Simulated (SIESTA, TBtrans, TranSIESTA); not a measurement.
**Au chain with one bond drawn out by 0.3 Å: electron transport, first of a series**

How does the conductance change along a series of junctions, the first being Au chain with one bond drawn out by 0.3 Å? The current runs along the third cell vector; the first and last atoms are layers of the leads.

Method: PBE, numerical atomic orbitals (DZP), PseudoDojo norm-conserving files converted to PSML; Green functions with half-infinite leads, in the first sound run; inputs show where later runs differ, in SIESTA 5.4.2, TranSIESTA 5.4.2 and TBtrans 5.4.2.

## Step 1: The structure

The cell holds 10 atoms: 10 Au. Cell: a = 9.000 Å, b = 9.000 Å, c = 26.300 Å, α = 90.0°, β = 90.0°, γ = 90.0°. Regions: left electrode layer, 3 atoms (3 Au); scattering region, 4 atoms (4 Au); right electrode layer, 3 atoms (3 Au). Vacuum lies along a and b. The structure's axis is c.

Structure file:

```cif
data_structure
_symmetry_space_group_name_H-M 'P 1'
_symmetry_Int_Tables_number 1
_cell_length_a 9.0000
_cell_length_b 9.0000
_cell_length_c 26.3000
_cell_angle_alpha 90.000
_cell_angle_beta 90.000
_cell_angle_gamma 90.000
_cell_volume 2130.30
loop_
_atom_site_label
_atom_site_type_symbol
_atom_site_fract_x
_atom_site_fract_y
_atom_site_fract_z
_atom_site_occupancy
Au1 Au 0.50000 0.50000 0.04943 1
Au2 Au 0.50000 0.50000 0.14829 1
Au3 Au 0.50000 0.50000 0.24715 1
Au4 Au 0.50000 0.50000 0.34601 1
Au5 Au 0.50000 0.50000 0.44487 1
Au6 Au 0.50000 0.50000 0.55513 1
Au7 Au 0.50000 0.50000 0.65399 1
Au8 Au 0.50000 0.50000 0.75285 1
Au9 Au 0.50000 0.50000 0.85171 1
Au10 Au 0.50000 0.50000 0.95057 1
```

## Step 2: Bulk run of the lead

First the electrode alone: a periodic run of one principal layer, saved for the self-energies. Its Fermi level is the reference for all that follows.

The input, ELEC.fdf:

```
SystemLabel ELEC
NumberOfAtoms 3
NumberOfSpecies 1
%block ChemicalSpeciesLabel
  1 79 Au
%endblock ChemicalSpeciesLabel
LatticeConstant 1.0 Ang
%block LatticeVectors
  9.000000 0.000000 0.000000
  0.000000 9.000000 0.000000
  0.000000 0.000000 7.800000
%endblock LatticeVectors
AtomicCoordinatesFormat Ang
%block AtomicCoordinatesAndAtomicSpecies
  4.500000 4.500000 1.300000 1
  4.500000 4.500000 3.900000 1
  4.500000 4.500000 6.500000 1
%endblock AtomicCoordinatesAndAtomicSpecies
XC.Functional GGA
XC.Authors PBE
PAO.BasisSize DZP
PAO.EnergyShift 0.01 Ry
PAO.SplitNorm 0.15
Mesh.Cutoff 300 Ry
ElectronicTemperature 300 K
Spin non-polarized
MaxSCFIterations 200
SCF.MustConverge true
SCF.DM.Tolerance 0.0001
SCF.H.Tolerance 0.001 eV
SCF.Mixer.Method Pulay
SCF.Mixer.Weight 0.1
SCF.Mixer.History 10
WriteMullikenPop 1
%block kgrid.MonkhorstPack
  1 0 0 0.0
  0 1 0 0.0
  0 0 40 0.0
%endblock kgrid.MonkhorstPack
Diag.ParallelOverK true
TS.HS.Save true
TS.DE.Save true
```

Started as:

```bash
> OMP_NUM_THREADS=1 mpirun -n 2 siesta ELEC.fdf > s0.lead.out
```

The log of the run:

```text
[set-up: chosen lines alone; mixer, timer, moment and ruler lines and repeats of a warning are left out throughout]
                           *  WELCOME TO SIESTA  *
reinit: Reading from file ELEC.fdf
reinit: System Label: ELEC
Semicore shell(s) with  8 electrons included in the valence for Au
%block PAO.Basis                 # Define Basis set
# WARNING: This information might be incomplete!
Au                    5                    # Species label, number of l-shells
 n=5   0   1                         # n, l, Nzeta
   2.437
   1.000
 n=6   0   2                         # n, l, Nzeta
   6.130      4.444
   1.000      1.000
 n=5   1   1                         # n, l, Nzeta
   2.867
   1.000
 n=6   1   1                         # n, l, Nzeta
   6.130
   1.000
 n=5   2   2                         # n, l, Nzeta
   4.668      3.122
   1.000      1.000
%endblock PAO.Basis
siesta: System type = chain
initatomlists: Number of atoms, orbitals, and projectors:      3    57    75
redata: Spin configuration                          = none
redata: Mesh Cutoff                                 =   300.0000 Ry
redata: Max. number of SCF Iter                     =      200
Total number of electrons:    57.000000
siesta: k-grid: Number of k-points = 21
Attempting to read DM from file... Failed...
InitMesh: MESH = 96 x 96 x 90 = 829440
InitMesh: Mesh cutoff (required, used) =   300.000   314.456 Ry
[...]
iscf     Eharris(eV)        E_KS(eV)     FreeEng(eV)     dDmax    Ef(eV) dHmax(eV)
   scf:    1   -12036.651964   -12069.793322   -12069.800829  2.848698 -1.172447 18.650198
   scf:    2   -12085.591232   -12078.174065   -12078.185500  0.502005 -2.370874 13.210020
   scf:    3   -12088.149033   -12086.633896   -12086.642523  1.531197 -5.346109  0.903008
   scf:    4   -12086.679911   -12086.687091   -12086.702963  0.134596 -5.117429  0.356707
   scf:    5   -12086.693511   -12086.691547   -12086.706920  0.034864 -5.230341  0.045730
   scf:    6   -12086.691497   -12086.691522   -12086.706924  0.000491 -5.233473  0.051174
   scf:    7   -12086.691103   -12086.691398   -12086.707091  0.008852 -5.222882  0.012846
   scf:    8   -12086.691464   -12086.691432   -12086.707098  0.001050 -5.224969  0.005352
mix: Pulay -- inversion failed, > SVD [rank/size] 4 / 7
   scf:    9   -12086.691456   -12086.691444   -12086.707100  0.000310 -5.225494  0.002673
   scf:   10   -12086.691446   -12086.691445   -12086.707100  0.000037 -5.225559  0.002410
   scf:   11   -12086.691448   -12086.691447   -12086.707100  0.000043 -5.225630  0.002093
   scf:   12   -12086.691455   -12086.691451   -12086.707100  0.000134 -5.225811  0.001113
   scf:   13   -12086.691459   -12086.691455   -12086.707100  0.000148 -5.226106  0.000018
   scf:   14   -12086.691455   -12086.691455   -12086.707100  0.000002 -5.226103  0.000007
SCF Convergence by DM+H criterion
max |DM_out - DM_in|         :     0.0000015187
max |H_out - H_in|      (eV) :     0.0000069675
SCF cycle converged after 14 iterations
[...]
siesta: E_KS(eV) =           -12086.6915
[...]
Max    0.000000    constrained
[...]
siesta: Final energy (eV):
siesta:  Band Struct. =   -1935.835544
siesta:       Kinetic =    3495.393377
siesta:       Hartree =    8542.808916
siesta:         Edftu =       0.000000
siesta:       Eso     =       0.000000
siesta:    Ext. field =       0.000000
siesta:         Exch. =   -2005.524824
siesta:         Corr. =    -120.420155
siesta:     Bulk bias =       0.000000
siesta:   Exch.-corr. =   -2125.944979
siesta:  Ion-electron =  -20992.085600
siesta:       Ion-ion =   -1006.863170
siesta:       Ekinion =       0.000000
siesta: D3 dispersion =       0.000000
siesta:         Total =  -12086.691455
siesta:         Fermi =      -5.226103
[...]
WARNING: BASIS_ENTHALPY and BASIS_HARRIS_ENTHALPY files are deprecated. They will be removed in future releases.
[...]
Mulliken Atomic Populations:
Atom #   charge [q] valence [e]  Species
     1     0.000000   19.000000  Au
     2     0.000000   19.000000  Au
     3    -0.000000   19.000000  Au
--------------------
 Total     0.000000
[...]
Job completed
Job completed
```

It took 6.3 s on 2 MPI ranks of Arm Neoverse V1, shared host; peak memory 0.41 GiB.

This step gave:

- free energy: -12086.7071 eV
- Fermi energy: -5.226 eV
- orbitals: 57
- largest coupling past the next principal layer: 0 eV

SIESTA lists orbital radii in bohr. The longest on the lead's atoms, 6.13 bohr, is 3.24 Å, so two such orbitals overlap up to 6.49 Å; the nearest atoms of layers two apart are 10.40 Å apart. The projectors of the pseudopotentials let the Hamiltonian reach a little farther than the overlap.

The open system couples each principal layer to its neighbours alone. The stored Hamiltonian has no element past the next layer.

## Step 3: The junction at zero bias, case stretch 0.3 Å

This step: PBE, numerical atomic orbitals (DZP), PseudoDojo norm-conserving files converted to PSML; open system by non-equilibrium Green functions (TranSIESTA 5.4.2).

The scattering region is made self-consistent with the leads attached; the density comes from a contour in the complex plane, and the charge is free to flow in or out.

The input, DEV.fdf:

```
SystemLabel DEV
NumberOfAtoms 10
NumberOfSpecies 1
%block ChemicalSpeciesLabel
  1 79 Au
%endblock ChemicalSpeciesLabel
LatticeConstant 1.0 Ang
%block LatticeVectors
  9.000000 0.000000 0.000000
  0.000000 9.000000 0.000000
  0.000000 0.000000 26.300000
%endblock LatticeVectors
AtomicCoordinatesFormat Ang
%block AtomicCoordinatesAndAtomicSpecies
  4.500000 4.500000 1.300000 1
  4.500000 4.500000 3.900000 1
  4.500000 4.500000 6.500000 1
  4.500000 4.500000 9.100000 1
  4.500000 4.500000 11.700000 1
  4.500000 4.500000 14.600000 1
  4.500000 4.500000 17.200000 1
  4.500000 4.500000 19.800000 1
  4.500000 4.500000 22.400000 1
  4.500000 4.500000 25.000000 1
%endblock AtomicCoordinatesAndAtomicSpecies
XC.Functional GGA
XC.Authors PBE
PAO.BasisSize DZP
PAO.EnergyShift 0.01 Ry
PAO.SplitNorm 0.15
Mesh.Cutoff 300 Ry
ElectronicTemperature 300 K
Spin non-polarized
MaxSCFIterations 200
SCF.MustConverge true
SCF.DM.Tolerance 0.002
SCF.H.Tolerance 0.03 eV
TS.SCF.DM.Tolerance 0.0001
TS.SCF.H.Tolerance 2.205e-04 Ry
SCF.Mixer.Method Pulay
SCF.Mixer.Weight 0.1
SCF.Mixer.History 10
WriteMullikenPop 1
%block kgrid.MonkhorstPack
  1 0 0 0.0
  0 1 0 0.0
  0 0 6 0.0
%endblock kgrid.MonkhorstPack
%block TS.Elecs
  Left
  Right
%endblock TS.Elecs
%block TS.Elec.Left
  HS ELEC.TSHS
  DM-init bulk
  chemical-potential Left
  semi-inf-direction -A3
  electrode-position 1
  bulk true
  Eta 0.0001 eV
  Out-of-core true
  tbt.Out-of-core false
%endblock TS.Elec.Left
%block TS.Elec.Right
  HS ELEC.TSHS
  DM-init bulk
  chemical-potential Right
  semi-inf-direction +A3
  electrode-position end -1
  bulk true
  Eta 0.0001 eV
  Out-of-core true
  tbt.Out-of-core false
%endblock TS.Elec.Right
%block TS.ChemPots
  Left
  Right
%endblock TS.ChemPots
%block TS.ChemPot.Left
  mu V/2
  contour.eq
    begin
      C-Left
      T-Left
    end
%endblock TS.ChemPot.Left
%block TS.Contour.C-Left
  part circle
  from -130.0 eV + V/2 to -10 kT + V/2
  points 40
  method g-legendre
%endblock TS.Contour.C-Left
%block TS.Contour.T-Left
  part tail
  from prev to inf
  points 10
  method g-fermi
%endblock TS.Contour.T-Left
%block TS.ChemPot.Right
  mu -V/2
  contour.eq
    begin
      C-Right
      T-Right
    end
%endblock TS.ChemPot.Right
%block TS.Contour.C-Right
  part circle
  from -130.0 eV - V/2 to -10 kT - V/2
  points 40
  method g-legendre
%endblock TS.Contour.C-Right
%block TS.Contour.T-Right
  part tail
  from prev to inf
  points 10
  method g-fermi
%endblock TS.Contour.T-Right
TS.Elecs.Neglect.Principal true
TS.Contours.Eq.Pole 2.5 eV
%block TS.Contours.nEq
  neq
%endblock TS.Contours.nEq
%block TS.Contour.nEq.neq
  part line
  from -|V|/2 - 5 kT to |V|/2 + 5 kT
  delta 0.02 eV
  method mid-rule
%endblock TS.Contour.nEq.neq
SaveElectrostaticPotential true
DM.UseSaveDM true
SolutionMethod transiesta
TS.Voltage 0 eV
TS.SCF.dQ.Converge false
TS.Contours.nEq.Eta 0.005 eV
```

Started as:

```bash
> OMP_NUM_THREADS=1 mpirun -n 2 siesta DEV.fdf > s0.scf0.out
```

The log of the run:

```text
[set-up: chosen lines alone; mixer, timer, moment and ruler lines and repeats of a warning are left out throughout]
                           *  WELCOME TO SIESTA  *
reinit: Reading from file DEV.fdf
reinit: System Label: DEV
Semicore shell(s) with  8 electrons included in the valence for Au
# WARNING: This information might be incomplete!
siesta: System type = chain
initatomlists: Number of atoms, orbitals, and projectors:     10   190   250
redata: Spin configuration                          = none
redata: Mesh Cutoff                                 =   300.0000 Ry
redata: Max. number of SCF Iter                     =      200
Total number of electrons:   190.000000
siesta: k-grid: Number of k-points = 4
ts: Voltage                                         =    0.0000 Volts
ts: Electronic temperature                          =  300.000000 K
ts: Solution method                                 =    BTD
ts:           >> Electrodes <<
ts: >> Left
ts:   Semi-infinite direction for electrode         = negative wrt. E3
ts:   Chemical shift                                =    0.000000 eV
ts:   Electronic temperature                        =  300.000000 K
ts:   Bulk H, S in electrode region                 =    T
ts: >> Right
ts:   Semi-infinite direction for electrode         = positive wrt. E3
ts:   Chemical shift                                =    0.000000 eV
ts:   Electronic temperature                        =  300.000000 K
ts:   Bulk H, S in electrode region                 =    T
ts:            >> Residual contour <<
ts:    Number of poles                              =   16
ts:          >> Equilibrium contour <<
 Left principal cell is perfect!
 Right principal cell is perfect!
Attempting to read DM, EDM from TSDE file... Failed...
Attempting to read DM from file... Failed...
transiesta: Initialization run using siesta
InitMesh: MESH = 96 x 96 x 288 = 2654208
InitMesh: Mesh cutoff (required, used) =   300.000   314.456 Ry
[...]
iscf     Eharris(eV)        E_KS(eV)     FreeEng(eV)     dDmax    Ef(eV) dHmax(eV)
   scf:    1   -40118.854162   -40230.936356   -40230.956865  2.873517 -1.236714 21.215674
   scf:    2   -40212.994189   -40241.091723   -40241.098669  0.528064 -2.146950 37.809323
   scf:    3   -40236.754168   -40238.944561   -40238.951392  0.018404 -2.110344 39.125834
   scf:    4   -40155.135529   -40251.939971   -40252.025354  1.637609 -4.895012 23.126233
   scf:    5   -40295.647759   -40278.147574   -40278.227205  0.430762 -5.365280 14.895930
   scf:    6   -40287.107516   -40283.008735   -40283.078143  0.106165 -5.366784 11.136641
   scf:    7   -40288.568350   -40286.078077   -40286.143704  0.100535 -5.358245  7.674744
   scf:    8   -40286.925550   -40286.511674   -40286.576819  0.026668 -5.331497  6.854068
   scf:    9   -40289.407633   -40288.481466   -40288.531079  0.128755 -5.293341  1.954232
   scf:   10   -40287.439775   -40288.039985   -40288.101108  0.102549 -5.272548  3.631899
   scf:   11   -40288.764380   -40288.650718   -40288.703867  0.070931 -5.270179  0.338558
   scf:   12   -40288.641440   -40288.650705   -40288.698475  0.034904 -5.307258  0.515499
   scf:   13   -40288.625470   -40288.652938   -40288.703679  0.028206 -5.294934  0.507224
   scf:   14   -40288.657184   -40288.659937   -40288.708689  0.018676 -5.311094  0.156226
   scf:   15   -40288.647157   -40288.656524   -40288.708415  0.019722 -5.303343  0.266399
   scf:   16   -40288.658800   -40288.659509   -40288.711001  0.010871 -5.309968  0.074627
   scf:   17   -40288.658811   -40288.659305   -40288.711285  0.005488 -5.306726  0.030956
   scf:   18   -40288.659357   -40288.659337   -40288.711285  0.001169 -5.307810  0.025435
SCF Convergence by DM+H criterion
max |DM_out - DM_in|         :     0.0011688785
max |H_out - H_in|      (eV) :     0.0254347741
SCF cycle converged after 18 iterations
[...]
*  WELCOME TO TRANSIESTA  *
[...]
transiesta: Initializing bulk DM in electrodes.
[...]
transiesta: Charge distribution, target =    190.00000
Total charge                  [Q]  :    189.98540
Device                        [D]  :     75.56056
Left                          [E1] :    56.55667
Left                 / device [C1] :     0.43409
Right                         [E2] :    56.55667
Right                / device [C2] :     0.43409
Other                         [O]  :      0.44333
Excess charge                [dQ]  : -1.46006E-02
ts-q:         D        E1        C1        E2        C2         dQ
ts-q:    75.682    56.557     0.433    56.557     0.433  0.105E+00
[...]
iscf     Eharris(eV)        E_KS(eV)     FreeEng(eV)     dDmax    Ef(eV) dHmax(eV)
ts-scf:    1   -47682.283041   -47681.697611   -47681.697611  0.028069 -5.307810  0.913809
ts-q:    75.329    56.557     0.433    56.557     0.433 -0.249E+00
ts-scf:    2   -47677.206495   -47679.686609   -47679.686609  0.069784 -5.307810  1.935576
ts-q:    75.592    56.557     0.433    56.557     0.433  0.153E-01
ts-scf:    3   -47682.670633   -47681.245566   -47681.245566  0.046671 -5.307810  0.191362
ts-q:    75.487    56.557     0.435    56.557     0.435 -0.863E-01
ts-scf:    4   -47680.199930   -47680.747687   -47680.747687  0.021977 -5.307810  0.657116
ts-q:    75.578    56.557     0.435    56.557     0.435  0.543E-02
ts-scf:    5   -47681.757564   -47681.257943   -47681.257943  0.018951 -5.307810  0.084918
ts-q:    75.553    56.557     0.435    56.557     0.435 -0.196E-01
ts-scf:    6   -47681.006711   -47681.134555   -47681.134555  0.005167 -5.307810  0.112416
ts-q:    75.551    56.557     0.435    56.557     0.435 -0.215E-01
ts-scf:    7   -47681.112940   -47681.123876   -47681.123876  0.000580 -5.307810  0.128138
ts-q:    75.568    56.557     0.435    56.557     0.435 -0.507E-02
ts-scf:    8   -47681.286214   -47681.204563   -47681.204563  0.003412 -5.307810  0.007416
ts-q:    75.565    56.557     0.435    56.557     0.435 -0.822E-02
ts-scf:    9   -47681.173316   -47681.189111   -47681.189111  0.000507 -5.307810  0.017866
ts-q:    75.568    56.557     0.435    56.557     0.435 -0.546E-02
ts-scf:   10   -47681.213288   -47681.201074   -47681.201074  0.000557 -5.307810  0.004042
ts-q:    75.567    56.557     0.435    56.557     0.435 -0.578E-02
ts-scf:   11   -47681.198532   -47681.199819   -47681.199819  0.000074 -5.307810  0.001544
SCF Convergence by DM+H criterion
max |DM_out - DM_in|         :     0.0000739705
max |H_out - H_in|      (eV) :     0.0015439196
     Q(TS) - Q(dev)          :    -0.0057775520
SCF cycle converged after 11 iterations
[...]
siesta: E_KS(eV) =           -40288.6816
[...]
Max    0.952256    constrained
[...]
Max    0.952256    constrained
[...]
transiesta: Charge distribution, target =    190.00000
Total charge                  [Q]  :    189.99422
Device                        [D]  :     75.56737
Left                          [E1] :    56.55667
Left                 / device [C1] :     0.43509
Right                         [E2] :    56.55667
Right                / device [C2] :     0.43509
Other                         [O]  :      0.44333
Excess charge                [dQ]  : -5.77755E-03
[...]
siesta: Final energy (eV):
siesta:  Band Struct. =   -6459.560564
siesta:       Kinetic =   11654.101013
siesta:       Hartree =   28314.334892
siesta:         Edftu =       0.000000
siesta:       Eso     =       0.000000
siesta:    Ext. field =       0.000000
siesta:         Exch. =   -6685.271801
siesta:         Corr. =    -401.237188
siesta:     Bulk bias =       0.000000
siesta:   Exch.-corr. =   -7086.508990
siesta:  Ion-electron =  -69659.815164
siesta:       Ion-ion =   -3510.793391
siesta:       Ekinion =       0.000000
siesta: D3 dispersion =       0.000000
siesta:         Total =  -40288.681639
ts:         E-dN  =       0.000000
ts:     Band Stru =   -2580.764217
ts:       Kinetic =    4666.308106
ts:      Ion-elec =  -70064.540437
ts:         Total =  -47681.199819
siesta:         Fermi =      -5.307810
siesta: Atomic forces (eV/Ang):
siesta:      1   -0.000000    0.000000   -0.005563
siesta:      2   -0.000000    0.000000    0.024132
siesta:      3   -0.000000   -0.000000   -0.117805
siesta:      4   -0.000000   -0.000000    0.160071
siesta:      5    0.000000   -0.000000    0.952256
siesta:      6   -0.000000   -0.000000   -0.952234
siesta:      7   -0.000000   -0.000000   -0.160082
siesta:      8    0.000000   -0.000000    0.117802
siesta:      9   -0.000000    0.000000   -0.024136
siesta:     10   -0.000000   -0.000000    0.005559
siesta: ----------------------------------------
siesta:    Tot   -0.000000   -0.000000   -0.000000
[...]
WARNING: BASIS_ENTHALPY and BASIS_HARRIS_ENTHALPY files are deprecated. They will be removed in future releases.
[...]
Mulliken Atomic Populations:
Atom #   charge [q] valence [e]  Species
     1     0.000000   19.000000  Au
     2    -0.000025   19.000025  Au
     3     0.004145   18.995855  Au
     4    -0.016132   19.016132  Au
     5     0.014896   18.985104  Au
     6     0.014899   18.985101  Au
     7    -0.016125   19.016125  Au
     8     0.004145   18.995855  Au
     9    -0.000025   19.000025  Au
    10    -0.000000   19.000000  Au
--------------------
 Total     0.005778
[...]
dhscf: Vacuum level (max, mean) =    0.104856    0.088987 eV
[...]
Job completed
Job completed
```

The job ended after 33 s (2 MPI ranks; peak memory 0.65 GiB).

This step gave:

```
orbitals                         : 190
excess charge of the open region : -0.00578 e
```

The open region is not held to a fixed charge; it ends 0.0058 electron under neutrality, which is small.

[end of part 1 of 3]

[Logs are printed without paths, hosts, clocks, repeated set-up lines and the standing remarks that a program may print on its own settings, such as how far it seeks lower states.]

[Hosts, paths, dates, database ids (printed as entryN), source tags and the programs' standing remarks are cut or masked in the printed files.]

[The hand estimate by Mott's formula is printed only where it lies within 25 % of the full integral.]
